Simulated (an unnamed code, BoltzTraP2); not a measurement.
# Strain and the band edges of Sr2SeO (invented, alpha-NaFeO2 type)

What does a small strain do to the gap and valleys of Sr2SeO (invented, alpha-NaFeO2 type)? The cell was relaxed beforehand at this level; its volume lies 4.4 % under that of the starting entry.

Program: the unnamed code. Level of theory: DFT PBEsol, scalar-relativistic, plane waves, PAW. Results are calculated unless marked as measured.

### Step 1. Set-up

The structure is trigonal, space group R-3m (No. 166). Conventional cell: a = 3.965 Å, b = 3.965 Å, c = 19.928 Å, α = 90.00°, β = 90.00°, γ = 120.00°. Nearest to O lie 6 Sr at 2.68 Å. Nearest to Se lie 6 Sr at 2.99 Å. Sr has 3 O at 2.68 Å and 3 Se at 2.99 Å nearest. Farther neighbours and most contacts between anions are not listed.

### Step 2. Tighter thresholds

The runs that follow take small differences, which need a base closer to rest than an ordinary relaxation gives.

The input, input.yaml:

```yaml
crystal:
  lattice:
    - [1.9825447526, 1.1446229136, 6.6425083671]
    - [-1.9825447526, 1.1446229136, 6.6425083671]
    - [0.0, -2.2892453261, 6.6425084534]
  atoms:
    - { symbol: O, position: [1.0, 0.0, 0.0] }
    - { symbol: Se, position: [0.5, 0.5, 0.5] }
    - { symbol: Sr, position: [0.2634344076, 0.2634344076, 0.2634344076] }
    - { symbol: Sr, position: [0.7365655924, 0.7365655924, 0.7365655924] }
kpoints:
  mp_grid: { grid: [9, 9, 9] }
hamiltonian:
  xc: pbesol
scf:
  occupations: { method: fixed }
output:
  forces: true
  stress: true
  eigenvalues: true
  write_density: true
  write_potential: true
  elf: true
  volumetric_format: npy
relax:
  adjacent_minimum: "off"
  f_tol: 0.001
  max_steps: 60
  cell: { stress_tol: 0.01 }
```

Run with:

```
$ dft run input.yaml --threads 2 --pin off --max-ram 5120MiB --backend cpu --events-out ev --progress --plain --runs-dir out
```

Numbers of over 12 decimals in the logs are rounded to 6 here.

Log:

```text
[...]
cell:  # Å, volume = 90.4368 Å³
    - [1.982491, 1.144592, 6.642507]
    - [-1.982491, 1.144592, 6.642507]
    - [0, -2.289183, 6.642507]
  atoms:
    - { symbol: O, position: [1.0, -1.1102230246251565e-16, -5.551115123125783e-17] }
    - { symbol: Se, position: [0.5, 0.5, 0.500000] }
    - { symbol: Sr, position: [0.263453, 0.263453, 0.263453] }
    - { symbol: Sr, position: [0.736547, 0.736547, 0.736547] }
[key lines of the parts left out:]
SCF converged after 7 iterations
Free energy (F): -12976.067884 eV
Fermi energy:    8.197690 eV
P = ⅓ Tr σ = 0.0000 GPa (0.000 kbar)
```

It took 21 s on 2 threads of Arm Neoverse V2, shared host; peak memory 0.47 GiB.

Little changed from the start: no atom moved by 0.005 Å and no cell edge by 0.1 %.

Numbers from this step:

```
free energy                         : -12976.0679 eV
pressure                            : 4.43e-5 GPa
energy per atom                     : -3244.0170 eV
volume per atom                     : 22.61 Å³
VBM k                               : 0, 0, 0
CBM k                               : 0.1111, -0.4444, -0.4444
gap on the ground-state mesh        : 1.818 eV
direct gap on the ground-state mesh : 2.262 eV
```

### Step 3. Effective masses

Central differences along 13 directions give the curvature at each extremum. Two step lengths are used, which the caption names.

The input, input.yaml:

```yaml
crystal:
  lattice:
    - [1.9824907714, 1.1445917475, 6.642506815]
    - [-1.9824907714, 1.1445917475, 6.642506815]
    - [0.0, -2.2891829941, 6.6425069013]
  atoms:
    - { symbol: O, position: [1.0, 0.0, 0.0] }
    - { symbol: Se, position: [0.5, 0.5, 0.5] }
    - { symbol: Sr, position: [0.2634526532, 0.2634526532, 0.2634526532] }
    - { symbol: Sr, position: [0.7365473468, 0.7365473468, 0.7365473468] }
kpoints:
  mp_grid: { grid: [9, 9, 9] }
hamiltonian:
  xc: pbesol
scf:
  occupations: { method: gaussian, width: 0.01 }
  n_extra_bands: 10
output:
  eigenvalues: true
  eigenstates:
    kpoints:
      - [0.0, -0.5, -0.5]
      - [0.002524186, -0.502524186, -0.5]
      - [0.001457339, -0.498542661, -0.502914678]
      - [0.008457502, -0.491542498, -0.491542498]
      - [0.002815363, -0.500754374, -0.502060989]
      - [0.000754374, -0.502815363, -0.497939011]
      - [0.007765226, -0.495804512, -0.494019643]
      - [-0.004195488, -0.507765226, -0.505980357]
      [... 151 more points cut here ...]
checkpoint:
  read: start.run
  write: ck
  compress: false
  write_wavefunctions: false
  write_every: 100000
```

Log:

```text
Warning: checkpoint.read: basis.xc_grid differs: saved 2, current 1 (points along each axis for each point of the dense box; where the key is left out runs that use forces, runs that use the stress, dielectric runs by a finite field, finite-displacement phonons, runs of phonons.displacement_patterns under a GGA or a meta-GGA, phonons by method: dfpt, dielectric runs by the response, runs on support functions, runs on [...]
[...]
--- Band table (eV; the first three rows and the last of 85) ---
  k-point 0: bands = [... 17 lower, 6.0561, 7.3390, 8.1977, 8.1977, 10.4600, 12.3548, 12.3548, 12.3602, ... 6 higher]
  k-point 1: bands = [... 17 lower, 6.0846, 7.1910, 7.6588, 8.0839, 10.8266, 12.0524, 12.6664, 12.7846, ... 6 higher]
  k-point 2: bands = [... 17 lower, 6.1494, 6.7282, 7.0544, 7.8427, 11.3933, 11.6458, 12.8970, 13.3026, ... 6 higher]
  k-point 84: bands = [... 17 lower, 6.1531, 6.4972, 7.6416, 7.9287, 11.3164, 12.1727, 12.7707, 13.0713, ... 6 higher]
[key lines of the parts left out:]
SCF converged after 7 iterations
Free energy (F): -12976.067902 eV
Fermi energy:    9.106911 eV
```

Run time: 11 s. Hardware: 2 threads; peak memory 0.46 GiB.

This step gave:

- gap: 1.776 eV
- least direct gap at the extrema: 2.262 eV

Principal masses from central differences at 0.008 and 0.03 1/Å; none where several bands meet, where no mass tensor could be fitted or where the gap at the point is too small for a parabola. Band extrema:

```csv
band,point,k1,k2,k3,valleys in the zone,degeneracy,E - E_VBM (eV),direct gap there (eV),m1 (m_e),m2 (m_e),m3 (m_e),DOS mass of one valley (m_e),conductivity mass (m_e),non-parabolicity (1/eV)
conduction,F,0,-0.5,-0.5,3,1,1.776,2.373,0.285,0.366,1.36,0.521,0.43,-
conduction,Γ,0,0,0,1,1,2.262,2.262,0.25,0.334,0.334,0.303,0.3,-
valence,Γ,0,0,0,1,2,0,2.262,-,-,-,-,-,-
```

The refined gap is 1.776 eV, 43 meV under the value on the ground-state mesh, which misses an extremum.

### Step 4. Strained cell: uniform, +0.5 %

Uniform scaling of the cell gives the volume potentials and the stiffness against it.

The cell differs from the one that the last finished run ended in (a 7.026 → 7.061 Å, b 7.026 → 7.061 Å, c 7.026 → 7.061 Å).

The input, input.yaml:

```yaml
crystal:
  lattice:
    - [1.9924032253, 1.1503147063, 6.6757193491]
    - [-1.9924032253, 1.1503147063, 6.6757193491]
    - [0.0, -2.3006289091, 6.6757194358]
  atoms:
    - { symbol: O, position: [1.0, 0.0, 0.0] }
    - { symbol: Se, position: [0.5, 0.5, 0.5] }
    - { symbol: Sr, position: [0.2634526532, 0.2634526532, 0.2634526532] }
    - { symbol: Sr, position: [0.7365473468, 0.7365473468, 0.7365473468] }
kpoints:
  mp_grid: { grid: [6, 6, 6] }
hamiltonian:
  xc: pbesol
scf:
  occupations: { method: gaussian, width: 0.01 }
  n_extra_bands: 8
output:
  forces: true
  stress: true
  eigenvalues: true
  eigenstates:
    kpoints:
      - [0.0, 0.5, 0.5]
      - [0.5, 0.0, 0.5]
      - [0.5, 0.5, 0.0]
      - [0.0, 0.0, 0.0]
      - [0.0, 0.0, 0.0]
  write_potential: true
  volumetric_format: npy
relax:
  adjacent_minimum: "off"
  f_tol: 0.002
  max_steps: 30
```

Log:

```text
[...]
--- Relaxed structure (4 steps of the walk, 3 accepted, 0 SCFs on fresh bases) ---
  F+E_penalty+E_count = -12976.06284153 eV   max|allowed force component| = 2.348e-4 eV/Å
  atoms:
    - { symbol: O, position: [1.000000, 0.0, 0.0] }
    - { symbol: Se, position: [0.500000, 0.500000, 0.500000] }
    - { symbol: Sr, position: [0.263305, 0.263305, 0.263305] }
    - { symbol: Sr, position: [0.736695, 0.736695, 0.736695] }
[key lines of the parts left out:]
SCF converged after 6 iterations
Free energy (F): -12976.062842 eV
Fermi energy:    8.919503 eV
P = ⅓ Tr σ = -0.8771 GPa (-8.771 kbar)
```

Wall time 8.4 s (2 threads); peak memory 0.4 GiB.

Hardly anything moved in the relaxation; the energy changed by under 0.2 meV an atom.

From the run's Fermi level; bands 1 to 21 are filled. Levels at the listed points:

```csv
k1,k2,k3,band 19 (eV),band 20 (eV),band 21 (eV),band 22 (eV),band 23 (eV),band 24 (eV)
0,0.5,0.5,-2.721,-2.06,-1.496,0.9074,4.127,4.217
0.5,0,0.5,-2.721,-2.06,-1.496,0.9074,4.127,4.217
0.5,0.5,0,-2.721,-2.06,-1.496,0.9074,4.127,4.217
0,0,0,-1.743,-0.9074,-0.9074,1.299,3.248,3.259
0,0,0,-1.743,-0.9074,-0.9074,1.299,3.248,3.259
```

The pressure is -0.88 GPa.

### Step 5. Strained cell: uniform, -0.5 %

The opposite sign, so that central differences cancel the even orders.

The cell differs from the one that the last finished run ended in (a 7.061 → 6.991 Å, b 7.061 → 6.991 Å, c 7.061 → 6.991 Å).

Changes to input.yaml since step 4:

```diff
@@ -2,5 +2,5 @@
   lattice:
-    - [1.9924032253, 1.1503147063, 6.6757193491]
-    - [-1.9924032253, 1.1503147063, 6.6757193491]
-    - [0.0, -2.3006289091, 6.6757194358]
+    - [1.9725783176, 1.1388687888, 6.6092942809]
+    - [-1.9725783176, 1.1388687888, 6.6092942809]
+    - [0.0, -2.2777370791, 6.6092943668]
   atoms:
```

Log:

```text
[...]
Crystal: 4 atoms, lattice volume = 89.087 Å³
Basis set: ecut = 420 eV, 1757 PW (Γ), FFT grids on a1−a2, a2, −a2+a3, exchange–correlation on 54×96×54 points (8 copies of the dense FFT grid, shifted against one another)
Bands: 29, of which v1, the nominal top of the filled ones, is band 21 counted from 1 (20 counted from 0)
Symmetry: 12 space group operations
[...]
--- Relaxed structure (4 steps of the walk, 3 accepted, 0 SCFs on fresh bases) ---
  F+E_penalty+E_count = -12976.06259926 eV   max|allowed force component| = 2.114e-4 eV/Å
  atoms:
    - { symbol: O, position: [1.0, -5.551115123125783e-17, 5.551115123125783e-17] }
    - { symbol: Se, position: [0.5, 0.5, 0.5] }
    - { symbol: Sr, position: [0.263588, 0.263588, 0.263588] }
    - { symbol: Sr, position: [0.736412, 0.736412, 0.736412] }
[key lines of the parts left out:]
SCF converged after 6 iterations
Free energy (F): -12976.062599 eV
Fermi energy:    9.255872 eV
P = ⅓ Tr σ = 0.9608 GPa (9.608 kbar)
```

It took 8.3 s on 2 threads; peak memory 0.4 GiB; 16 s of CPU time.

No atom moved by 0.005 Å in the relaxation.

From the run's Fermi level; bands 1 to 21 are filled. Levels at the listed points:

```csv
k1,k2,k3,band 19 (eV),band 20 (eV),band 21 (eV),band 22 (eV),band 23 (eV),band 24 (eV)
0,0.5,0.5,-2.764,-2.06,-1.473,0.8669,4.255,4.323
0.5,0,0.5,-2.764,-2.06,-1.473,0.8669,4.255,4.323
0.5,0.5,0,-2.764,-2.06,-1.473,0.8669,4.255,4.323
0,0,0,-1.749,-0.8668,-0.8668,1.451,3.278,3.278
0,0,0,-1.749,-0.8668,-0.8668,1.451,3.278,3.278
```

The pressure is 0.96 GPa.

### Step 6. Strained cell: along x, +0.5 %

A stretch along x gives the potentials and stresses for that axis.

Changes to input.yaml since step 5:

```diff
@@ -2,5 +2,5 @@
   lattice:
-    - [1.9725783176, 1.1388687888, 6.6092942809]
-    - [-1.9725783176, 1.1388687888, 6.6092942809]
-    - [0.0, -2.2777370791, 6.6092943668]
+    - [1.9924032253, 1.1445917475, 6.642506815]
+    - [-1.9924032253, 1.1445917475, 6.642506815]
+    - [0.0, -2.2891829941, 6.6425069013]
   atoms:
```

Log:

```text
[...]
Crystal: 4 atoms, lattice volume = 90.889 Å³
Basis set: ecut = 420 eV, 1783 PW (Γ), FFT grids on a1−a2, a2, −a2+a3, exchange–correlation on 54×96×54 points (8 copies of the dense FFT grid, shifted against one another)
Bands: 29, of which v1, the nominal top of the filled ones, is band 21 counted from 1 (20 counted from 0)
Symmetry: 4 space group operations
[...]
--- Relaxed structure (3 steps of the walk, 3 accepted, 0 SCFs on fresh bases) ---
  F+E_penalty+E_count = -12976.06594648 eV   max|allowed force component| = 8.789e-4 eV/Å
  atoms:
    - { symbol: O, position: [1.0, 0.0, -1.1102230246251565e-16] }
    - { symbol: Se, position: [0.5, 0.5, 0.5] }
    - { symbol: Sr, position: [0.262487, 0.262487, 0.265273] }
    - { symbol: Sr, position: [0.737513, 0.737513, 0.734727] }
[key lines of the parts left out:]
SCF converged after 6 iterations
Free energy (F): -12976.065946 eV
Fermi energy:    9.027976 eV
P = ⅓ Tr σ = -0.2896 GPa (-2.896 kbar)
```

It took 13 s on 2 threads; peak memory 0.45 GiB.

Relaxation path:

```csv
step,energy less that of the first step (eV),largest force component (eV/Å)
1,0.0000,0.0187
2,0.0000,0.0326
3,-0.0001,0.0009
```

The run keeps the 4 symmetry operations that it works with, so distortions that break them were not tested.

Final coordinates:

```xyz
4
Lattice="1.9924 1.1446 6.6425 -1.9924 1.1446 6.6425 0.0000 -2.2892 6.6425" Properties=species:S:1:pos:R:3 pbc="T T T"
O     1.9924    1.1446    6.6425
Se    0.0000    0.0000    9.9638
Sr    0.0000   -0.0064    5.2492
Sr    0.0000    0.0064   14.6783
```

From the run's Fermi level; bands 1 to 21 are filled. Levels at the listed points:

```csv
k1,k2,k3,band 19 (eV),band 20 (eV),band 21 (eV),band 22 (eV),band 23 (eV),band 24 (eV)
0,0.5,0.5,-2.728,-2.058,-1.484,0.9008,4.174,4.253
0.5,0,0.5,-2.728,-2.058,-1.484,0.9008,4.174,4.253
0.5,0.5,0,-2.727,-2.051,-1.518,0.8878,4.173,4.269
0,0,0,-1.737,-0.9165,-0.8878,1.358,3.239,3.264
0,0,0,-1.737,-0.9165,-0.8878,1.358,3.239,3.264
```

First to last step the energy falls by 0.000 eV; the largest move, 0.006 Å, is that of Sr3 and 1 other atom alike.

### Step 7. Strained cell: along x, -0.5 %

The same strain reversed: the difference of the two runs gives the linear term.

Changes to input.yaml since step 6:

```diff
@@ -2,4 +2,4 @@
   lattice:
-    - [1.9924032253, 1.1445917475, 6.642506815]
-    - [-1.9924032253, 1.1445917475, 6.642506815]
+    - [1.9725783176, 1.1445917475, 6.642506815]
+    - [-1.9725783176, 1.1445917475, 6.642506815]
     - [0.0, -2.2891829941, 6.6425069013]
```

Log:

```text
[...]
Crystal: 4 atoms, lattice volume = 89.985 Å³
Basis set: ecut = 420 eV, 1767 PW (Γ), FFT grids on a1−a2, a2, −a2+a3, exchange–correlation on 54×96×54 points (8 copies of the dense FFT grid, shifted against one another)
Bands: 29, of which v1, the nominal top of the filled ones, is band 21 counted from 1 (20 counted from 0)
Symmetry: 4 space group operations
[...]
--- Relaxed structure (4 steps of the walk, 4 accepted, 0 SCFs on fresh bases) ---
  F+E_penalty+E_count = -12976.06587092 eV   max|allowed force component| = 1.053e-4 eV/Å
  atoms:
    - { symbol: O, position: [1.0, 5.551115123125783e-17, -5.551115123125783e-17] }
    - { symbol: Se, position: [0.500000, 0.500000, 0.5] }
    - { symbol: Sr, position: [0.264361, 0.264361, 0.261707] }
    - { symbol: Sr, position: [0.735639, 0.735639, 0.738293] }
[key lines of the parts left out:]
SCF converged after 6 iterations
Free energy (F): -12976.065871 eV
Fermi energy:    9.153153 eV
P = ⅓ Tr σ = 0.3191 GPa (3.191 kbar)
```

It took 16 s on 2 threads; peak memory 0.45 GiB; 32 s of CPU time.

The steps of the relaxation:

```csv
step,energy less that of the first step (eV),largest force component (eV/Å)
1,0.0000,0.0186
2,-0.0001,0.0196
3,-0.0001,0.0088
4,-0.0001,0.0001
```

The run keeps the 4 symmetry operations that it works with, so distortions that break them were not tested.

The relaxed structure:

```cif
data_structure
_symmetry_space_group_name_H-M 'P 1'
_symmetry_Int_Tables_number 1
_cell_length_a 7.0231
_cell_length_b 7.0231
_cell_length_c 7.0259
_cell_angle_alpha 32.744
_cell_angle_beta 32.744
_cell_angle_gamma 32.624
_cell_volume 89.98
loop_
_atom_site_label
_atom_site_type_symbol
_atom_site_fract_x
_atom_site_fract_y
_atom_site_fract_z
_atom_site_occupancy
O1 O 0.00000 0.00000 0.00000 1
Se2 Se 0.50000 0.50000 0.50000 1
Sr3 Sr 0.26436 0.26436 0.26171 1
Sr4 Sr 0.73564 0.73564 0.73829 1
```

From the run's Fermi level; bands 1 to 21 are filled. Levels at the listed points:

```csv
k1,k2,k3,band 19 (eV),band 20 (eV),band 21 (eV),band 22 (eV),band 23 (eV),band 24 (eV)
0,0.5,0.5,-2.768,-2.071,-1.494,0.8659,4.199,4.277
0.5,0,0.5,-2.768,-2.071,-1.494,0.8659,4.199,4.277
0.5,0.5,0,-2.772,-2.077,-1.459,0.8785,4.2,4.261
0,0,0,-1.764,-0.8953,-0.8659,1.381,3.247,3.274
0,0,0,-1.764,-0.8953,-0.8659,1.381,3.247,3.274
```

From the first step to the last the energy fell by 0.000 eV, and the largest move was 0.006 Å (Sr3 and 1 other atom alike).

### Step 8. Strained cell: along z, +0.5 %

A stretch along z gives the potentials and stresses for that axis.

The cell differs from the one that the last finished run ended in (a 7.023 → 7.057 Å, b 7.023 → 7.057 Å, c 7.026 → 7.057 Å).

Changes to input.yaml since step 7:

```diff
@@ -2,5 +2,5 @@
   lattice:
-    - [1.9725783176, 1.1445917475, 6.642506815]
-    - [-1.9725783176, 1.1445917475, 6.642506815]
-    - [0.0, -2.2891829941, 6.6425069013]
+    - [1.9824907714, 1.1445917475, 6.6757193491]
+    - [-1.9824907714, 1.1445917475, 6.6757193491]
+    - [0.0, -2.2891829941, 6.6757194358]
   atoms:
```

Log:

```text
[...]
Crystal: 4 atoms, lattice volume = 90.889 Å³
Basis set: ecut = 420 eV, 1787 PW (Γ), FFT grids on a1−a2, a2, −a2+a3, exchange–correlation on 54×96×54 points (8 copies of the dense FFT grid, shifted against one another)
Bands: 29, of which v1, the nominal top of the filled ones, is band 21 counted from 1 (20 counted from 0)
Symmetry: 12 space group operations
[...]
--- Relaxed structure (3 steps of the walk, 2 accepted, 0 SCFs on fresh bases) ---
  F+E_penalty+E_count = -12976.06580601 eV   max|allowed force component| = 6.357e-5 eV/Å
  atoms:
    - { symbol: O, position: [1.0, 5.551115123125783e-17, -5.551115123125783e-17] }
    - { symbol: Se, position: [0.500000, 0.500000, 0.5] }
    - { symbol: Sr, position: [0.263369, 0.263369, 0.263369] }
    - { symbol: Sr, position: [0.736631, 0.736631, 0.736631] }
[key lines of the parts left out:]
SCF converged after 6 iterations
Free energy (F): -12976.065806 eV
Fermi energy:    9.041127 eV
P = ⅓ Tr σ = -0.2974 GPa (-2.974 kbar)
```

Run time: 6.7 s. Hardware: 2 threads; peak memory 0.4 GiB; 13 s of CPU time.

(Part 1 of 2 ends here.)

[Launcher and loader lines and one remark on files are left out of these logs.]

[Logs are printed without paths, hosts, clocks, repeated set-up lines and the standing remarks that a program may print on its own settings, such as how far it seeks lower states.]

[Hosts, paths, dates, database ids (printed as entryN), source tags and the programs' standing remarks are cut or masked in the printed files.]
